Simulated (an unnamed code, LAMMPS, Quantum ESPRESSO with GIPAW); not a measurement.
# NMR parameters of a model of germanate glass, Ge8Ba3O19, part 2 of 3

LAMMPS, the unnamed code and Quantum ESPRESSO with GIPAW; PBE.

So far: Melt and quench; DFT relaxation.

### Step 3. Electric field gradients

Quadrupolar couplings follow from the ground-state density, with its shape near the nuclei restored by PAW, so they come from a single point.

This step: DFT, PBE, plane waves, PAW, scalar-relativistic, field gradients; PAW set soft_1, on the relaxed atoms.

input.yaml reads:

```yaml
crystal:
  lattice:
    - [7.88884474, -0.32637633, -0.28562623]
    - [-0.32637633, 8.07409508, -0.16534272]
    - [-0.28562623, -0.16534272, 7.41411123]
  atoms:
    - { symbol: Ge, position: [0.51881401, 0.20812442, 0.38358361] }
    - { symbol: Ge, position: [0.24266759, 0.23038215, 0.11802476] }
[... 22 atom lines left out ...]
    - { symbol: O, position: [0.717291, 0.2423998, 0.29089776] }
    - { symbol: O, position: [0.04435209, 0.14707412, 0.2024735] }
    - { symbol: O, position: [0.70544989, 0.86978212, 0.15822939] }
    - { symbol: O, position: [0.17692405, 0.11255213, 0.88744737] }
    - { symbol: O, position: [0.56534506, 0.33172727, 0.63036039] }
    - { symbol: O, position: [0.88476718, 0.58900418, 0.76288919] }
  symmetry: { detect: false }
kpoints:
  mp_grid: { grid: [2, 2, 2] }
scf:
  occupations: { method: fixed }
hamiltonian:
  xc: pbe
  pseudopotentials: { kind: paw, frozen_core: stored, paw: { folder: soft_1 } }
output:
  forces: true
  stress: true
  efg: { quadrupole_moments_barn: { Ge: -0.196, Ba: 0.236, O: -0.02558 } }
  write_density: true
  write_potential: true
  elf: true
  volumetric_format: npy
```

Run with:

```sh
> dft run input.yaml --threads 4 --pin off --max-ram 14336MiB --backend cpu --events-out ev --progress --plain --runs-dir out
```

Log:

```text
[... set-up, SCF cycles and energies left out ...]
--- PAW observables at the nuclei: V_zz in 10²¹ V/m², potentials from the cell's mean, atoms counted from 1 ---
  atom   1  Ge V_zz =    -9.752096   η = 0.8664   by run symmetry: not_imposed   C_q = +46.2177 MHz
            electrostatic potential = -4319.192527 V   contact ρ = none
  atom   2  Ge V_zz =    +4.282364   η = 0.5537   by run symmetry: not_imposed   C_q = -20.2952 MHz
            electrostatic potential = -4319.433679 V   contact ρ = none
  atom   3  Ge V_zz =   -10.629679   η = 0.1128   by run symmetry: not_imposed   C_q = +50.3768 MHz
            electrostatic potential = -4319.329436 V   contact ρ = none
  atom   4  Ge V_zz =    -4.431730   η = 0.6714   by run symmetry: not_imposed   C_q = +21.0031 MHz
            electrostatic potential = -4318.829669 V   contact ρ = none
  atom   5  Ge V_zz =    -8.804408   η = 0.4716   by run symmetry: not_imposed   C_q = +41.7264 MHz
            electrostatic potential = -4319.393337 V   contact ρ = none
  atom   6  Ge V_zz =    -6.225875   η = 0.4237   by run symmetry: not_imposed   C_q = +29.5060 MHz
            electrostatic potential = -4319.360668 V   contact ρ = none
  atom   7  Ge V_zz =    -6.690152   η = 0.8366   by run symmetry: not_imposed   C_q = +31.7064 MHz
            electrostatic potential = -4318.968309 V   contact ρ = none
  atom   8  Ge V_zz =    +8.819363   η = 0.8149   by run symmetry: not_imposed   C_q = -41.7972 MHz
            electrostatic potential = -4319.673528 V   contact ρ = none
  atom   9  Ba V_zz =    -7.204703   η = 0.8487   by run symmetry: not_imposed   C_q = -41.1133 MHz
            electrostatic potential = -9622.040344 V   contact ρ = none
  atom  10  Ba V_zz =   -20.058023   η = 0.8716   by run symmetry: not_imposed   C_q = -114.4602 MHz
            electrostatic potential = -9622.723371 V   contact ρ = none
  atom  11  Ba V_zz =   -11.586404   η = 0.5234   by run symmetry: not_imposed   C_q = -66.1173 MHz
            electrostatic potential = -9622.699211 V   contact ρ = none
  atom  12  O  V_zz =   +10.408066   η = 0.1059   by run symmetry: not_imposed   C_q = -6.4376 MHz
            electrostatic potential = -622.859853 V   contact ρ = none
  atom  13  O  V_zz =   +11.178151   η = 0.5844   by run symmetry: not_imposed   C_q = -6.9139 MHz
            electrostatic potential = -621.275686 V   contact ρ = none
  atom  14  O  V_zz =   +12.410678   η = 0.5129   by run symmetry: not_imposed   C_q = -7.6763 MHz
            electrostatic potential = -621.465291 V   contact ρ = none
  atom  15  O  V_zz =   +12.270242   η = 0.2778   by run symmetry: not_imposed   C_q = -7.5894 MHz
            electrostatic potential = -622.752563 V   contact ρ = none
  atom  16  O  V_zz =   +13.867436   η = 0.4303   by run symmetry: not_imposed   C_q = -8.5773 MHz
            electrostatic potential = -621.542326 V   contact ρ = none
  atom  17  O  V_zz =   +11.349931   η = 0.0539   by run symmetry: not_imposed   C_q = -7.0202 MHz
            electrostatic potential = -623.171008 V   contact ρ = none
  atom  18  O  V_zz =    +8.602799   η = 0.6677   by run symmetry: not_imposed   C_q = -5.3210 MHz
            electrostatic potential = -622.531381 V   contact ρ = none
  atom  19  O  V_zz =   +10.503391   η = 0.9453   by run symmetry: not_imposed   C_q = -6.4966 MHz
            electrostatic potential = -621.555048 V   contact ρ = none
  atom  20  O  V_zz =   +11.645817   η = 0.7082   by run symmetry: not_imposed   C_q = -7.2032 MHz
            electrostatic potential = -621.819890 V   contact ρ = none
  atom  21  O  V_zz =   +14.263262   η = 0.4482   by run symmetry: not_imposed   C_q = -8.8221 MHz
            electrostatic potential = -621.520058 V   contact ρ = none
  atom  22  O  V_zz =   +10.739417   η = 0.9942   by run symmetry: not_imposed   C_q = -6.6426 MHz
            electrostatic potential = -621.366914 V   contact ρ = none
  atom  23  O  V_zz =   +11.314519   η = 0.8427   by run symmetry: not_imposed   C_q = -6.9983 MHz
            electrostatic potential = -621.494060 V   contact ρ = none
  atom  24  O  V_zz =   +10.377645   η = 0.5373   by run symmetry: not_imposed   C_q = -6.4188 MHz
            electrostatic potential = -622.323159 V   contact ρ = none
  atom  25  O  V_zz =   +14.496166   η = 0.3422   by run symmetry: not_imposed   C_q = -8.9662 MHz
            electrostatic potential = -621.950761 V   contact ρ = none
  atom  26  O  V_zz =   -11.232056   η = 0.9123   by run symmetry: not_imposed   C_q = +6.9473 MHz
            electrostatic potential = -621.863315 V   contact ρ = none
  atom  27  O  V_zz =   +11.600013   η = 0.1866   by run symmetry: not_imposed   C_q = -7.1749 MHz
            electrostatic potential = -622.798826 V   contact ρ = none
  atom  28  O  V_zz =   +11.632707   η = 0.7843   by run symmetry: not_imposed   C_q = -7.1951 MHz
            electrostatic potential = -621.973828 V   contact ρ = none
  atom  29  O  V_zz =   +14.026667   η = 0.2618   by run symmetry: not_imposed   C_q = -8.6758 MHz
            electrostatic potential = -621.820721 V   contact ρ = none
  atom  30  O  V_zz =   +12.118150   η = 0.6012   by run symmetry: not_imposed   C_q = -7.4953 MHz
            electrostatic potential = -621.126902 V   contact ρ = none
--- Band table (eV; the first three rows and the last of 8) ---
[...]
```

The job ended after 17 s (4 threads of Arm Neoverse V2, shared host; peak memory 1.9 GiB).

The largest coupling is 114.5 MHz, on Ba10 (Ba[9]).

### Step 4. The SCF step for GIPAW

gipaw.x reads the ground state of pw.x, so the SCF is repeated there with files that carry the core reconstruction and a tight threshold. One k-point at (¼, ¼, ¼) stands for the zone, which converges faster than Γ at the same cost.

A patched development version of Quantum ESPRESSO. The PAW files were made with ld1.x from the pslibrary 1.0.0 recipes, with GIPAW reconstruction switched on.

scf.in reads:

```
&control
  calculation = 'scf'
  prefix = 'x'
  outdir = './tmp/'
  pseudo_dir = './'
/
&system
  ibrav = 0
  nat = 30
  ntyp = 3
  ecutwfc = 50
  ecutrho = 330
  nbnd = 128
  nosym = .true.
/
&electrons
  conv_thr = 1.0d-09
  mixing_beta = 0.7
  electron_maxstep = 100
/
ATOMIC_SPECIES
  Ge 72.630 Ge.pbe-dn-kjpaw_psl.1.0.0-gipaw.UPF
  Ba 137.327 Ba.pbe-spn-kjpaw_psl.1.0.0-gipaw.UPF
  O 15.999 O.pbe-n-kjpaw_psl.1.0.0-gipaw.UPF
CELL_PARAMETERS angstrom
  7.88884474 -0.32637633 -0.28562623
  -0.32637633 8.07409508 -0.16534272
  -0.28562623 -0.16534272 7.41411123
ATOMIC_POSITIONS crystal
  Ge 0.51881401 0.20812442 0.38358361
  Ge 0.24266759 0.23038215 0.11802476
  Ge 0.87313931 0.76293848 0.61548055
  Ge 0.71972052 0.42587436 0.79615644
  Ge 0.57695008 0.83763193 0.33239296
  Ge 0.42385487 0.58802005 0.02817184
  Ge 0.98121528 0.14164890 0.77066568
  Ge 0.93672344 0.28818617 0.33788071
  Ba 0.00791296 0.77182182 0.14383676
  Ba 0.25047923 0.54880522 0.57287448
  Ba 0.53496387 1.00962364 0.85978778
  O 0.37030513 0.72494500 0.86449999
  O 0.85749178 0.94256914 0.76814930
  O 0.83592987 0.26165973 0.88630962
  O 0.04965031 0.80366973 0.49924913
  O 0.01348048 0.24634012 0.56983632
  O 1.00365727 0.49212620 0.31047162
  O 0.41535166 0.10026354 0.15432024
  O 0.66355365 0.71625541 0.51141151
  O 0.25719923 0.42366768 -0.00082937
  O 0.62243733 0.49954914 0.99211719
  O 0.39903844 0.69117239 0.24830931
  O 0.51453038 0.00363866 0.48035688
  O 0.34558807 0.33430248 0.34526707
  O 0.71729100 0.24239980 0.29089776
  O 0.04435209 0.14707412 0.20247350
  O 0.70544989 0.86978212 0.15822939
  O 0.17692405 0.11255213 0.88744737
  O 0.56534506 0.33172727 0.63036039
  O 0.88476718 0.58900418 0.76288919
K_POINTS crystal
  1
  0.25 0.25 0.25 1
```

Run with:

```sh
> mpirun -np 4 pw.x -in scf.in > scf.out
```

Log:

```text
[...]
as large as its charge; the limit is 4.5
     Functions over the limit replaced by smooth ones with the moment of the charge, as mend_augmentation asks: 4
     This moves results (see INPUT_PW). Waves and levels in the save fit builds from 8.0dev_s219 on

     bravais-lattice index     =            0
     lattice parameter (alat)  =      14.9303  a.u.
     unit-cell volume          =    3175.4217 (a.u.)^3
     number of atoms/cell      =           30
     number of atomic types    =            3
     number of electrons       =       256.00
     number of Kohn-Sham states=          128
     kinetic-energy cutoff     =      50.0000  Ry
     charge density cutoff     =     330.0000  Ry
     scf convergence threshold =      1.0E-09
     mixing beta               =       0.7000
     number of iterations used =            8  plain     mixing
     Exchange-correlation= SLA-PW-PBX-PBC
                           (   1   4   3   4   0   0   0)
[...]
Ge               14.00    72.63000     Ge( 1.00)
     Ba               10.00   137.32700     Ba( 1.00)
     O                 6.00    15.99900     O ( 1.00)

     No symmetry found
[...]
number of k points=     1
[...]
Dense  grid:   321441 G-vectors     FFT dimensions: (  90,  90,  81)

     Smooth grid:   151673 G-vectors     FFT dimensions: (  72,  72,  64)

     Check: negative core charge=   -0.000003

     Initial potential from superposition of free atoms

     starting charge     255.9429, renormalised to     256.0000
     Starting wfcs are  163 randomized atomic wfcs

     Self-consistent Calculation

     iteration #  1     ecut=    50.00 Ry     beta= 0.70
     Davidson diagonalization with overlap
     ethr =  1.00E-02,  avg # of iterations =  1.0

     total energy              =   -4619.84320062 Ry
     estimated scf accuracy    <       9.81113218 Ry

     iteration #  2     ecut=    50.00 Ry     beta= 0.70
     Davidson diagonalization with overlap
     ethr =  3.83E-03,  avg # of iterations =  6.0

     total energy              =   -4623.87788638 Ry
     estimated scf accuracy    <      12.94192490 Ry

     iteration #  3     ecut=    50.00 Ry     beta= 0.70
     Davidson diagonalization with overlap
     ethr =  3.83E-03,  avg # of iterations =  5.0

     total energy              =   -4623.43783034 Ry
     estimated scf accuracy    <       2.86187882 Ry

     iteration #  4     ecut=    50.00 Ry     beta= 0.70
     Davidson diagonalization with overlap
     ethr =  1.12E-03,  avg # of iterations =  5.0

     total energy              =   -4626.08637813 Ry
     estimated scf accuracy    <       2.42134377 Ry

     iteration #  5     ecut=    50.00 Ry     beta= 0.70
     Davidson diagonalization with overlap
     ethr =  9.46E-04,  avg # of iterations =  1.0

     total energy              =   -4625.38827334 Ry
     estimated scf accuracy    <       1.47132656 Ry

     iteration #  6     ecut=    50.00 Ry     beta= 0.70
     Davidson diagonalization with overlap
     ethr =  5.75E-04,  avg # of iterations =  6.0

     total energy              =   -4625.78151697 Ry
     estimated scf accuracy    <       0.30254454 Ry

[...]
total energy              =   -4625.88997832 Ry
[...]
iteration # 30     ecut=    50.00 Ry     beta= 0.70
     Davidson diagonalization with overlap
     ethr =  7.37E-13,  avg # of iterations =  5.0

     total energy              =   -4625.88997832 Ry
     estimated scf accuracy    <          2.7E-09 Ry

     iteration # 31     ecut=    50.00 Ry     beta= 0.70
     Davidson diagonalization with overlap
     ethr =  7.37E-13,  avg # of iterations =  5.0

     total energy              =   -4625.88997832 Ry
     estimated scf accuracy    <          1.0E-09 Ry

     iteration # 32     ecut=    50.00 Ry     beta= 0.70
     Davidson diagonalization with overlap
     ethr =  3.95E-13,  avg # of iterations =  5.0

     End of self-consistent calculation
     [one-electron energies left out]

!    total energy              =   -4625.88997832 Ry
     total all-electron energy =    -85258.913079 Ry
     estimated scf accuracy    <          3.7E-11 Ry

     The total energy is the sum of the following terms:
     one-electron contribution =   -1776.06307842 Ry
     hartree contribution      =    1057.57869723 Ry
     xc contribution           =    -517.82624561 Ry
     ewald contribution        =   -1148.30448031 Ry
     one-center paw contrib.   =   -2241.27487121 Ry

     convergence has been achieved in  32 iterations
[...]
JOB DONE.
```

(Continued in part 3 of 3.)

[Banner, clock, file and message-heading lines were taken out of the pw.x and gipaw.x logs.]

[Logs are printed without paths, hosts, clocks, repeated set-up lines and the standing remarks that a program may print on its own settings, such as how far it seeks lower states.]

[Hosts, paths, dates, database ids (printed as entryN), source tags and the programs' standing remarks are cut or masked in the printed files.]

[Where a shifted k mesh is named, it is that of the shielding runs; field gradients and relaxations by the unnamed code can have run on the unshifted mesh.]

[This study's Quantum ESPRESSO runs used a patched development version (8.0dev).]
